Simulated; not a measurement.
# Calculated records

### Forces in Ge, the end x = 1 of the diamond Si-Ge line (64 atoms) up the ladder of functionals

The cell holds 64 atoms: 64 Ge. Cell: a = 11.520 Å, b = 11.520 Å, c = 11.520 Å, α = 90.0°, β = 90.0°, γ = 90.0°. It derives from Ge. diamond Si-Ge: 64 atoms, 64 of 64 Si sites given to Ge at random, cell and internal coordinates interpolated linearly between the end members (Vegard's rule); not relaxed, displaced by a Gaussian of 0.02 A. Lattice constants are starting values near those of PBE.

| Quantity | Value |
| --- | --- |
| method | Kohn-Sham DFT, PBE, PAW (set soft_2), plane waves (and 5 further levels or steps) |
| program | unnamed code |
| settings of one run | cutoff 420 eV, 1×1×1 k-mesh, Fermi-Dirac occupations, smearing width 0.025 eV, threads 4, repeats 1×1×1, PAW set soft 2 |
| cost | 7 runs, 12 min in all on 4 threads of Intel Xeon Platinum 8488C (Sapphire Rapids), shared host (the runs of this entry) |
| notes | One k-point samples the zone, so gaps and level spacings can miss the band edges. The geometry was built by rule, was displaced at random and isn’t relaxed at this level: its force components are 0.22 eV/Å r.m.s. The host structure and its lattice constant were typed by rule, without a check against the phase diagram. The Brillouin zone is sampled at Γ only, in a cell whose shortest periodic width is 12 Å, which is coarse for a cell with partly filled levels. |
| free energy per atom | -4294.8484 eV/atom |
| density | 5.049 g/cm³ |
| pressure | 2.195 GPa |
| r.m.s. force component | 0.2232 eV/Å |
| wall time of the 6 DFT runs | 12 min |

Changes of model move the forces as follows: functional r2SCAN (500 eV) (7.9 %), functional PBEsol (15 %), functional LDA (25 %), functional HSE06 (40 %) and hamiltonian.xc = "revpbe", scf.occupations.method = "tetrahedron_uncorrected" and scf.occupations.width removed (50 %). Levels near the Fermi energy are neither full nor empty under the smearing, so no gap is quoted.

[Hosts, paths, dates, database ids (printed as entryN), source tags and the programs' standing remarks are cut or masked in the printed files.]
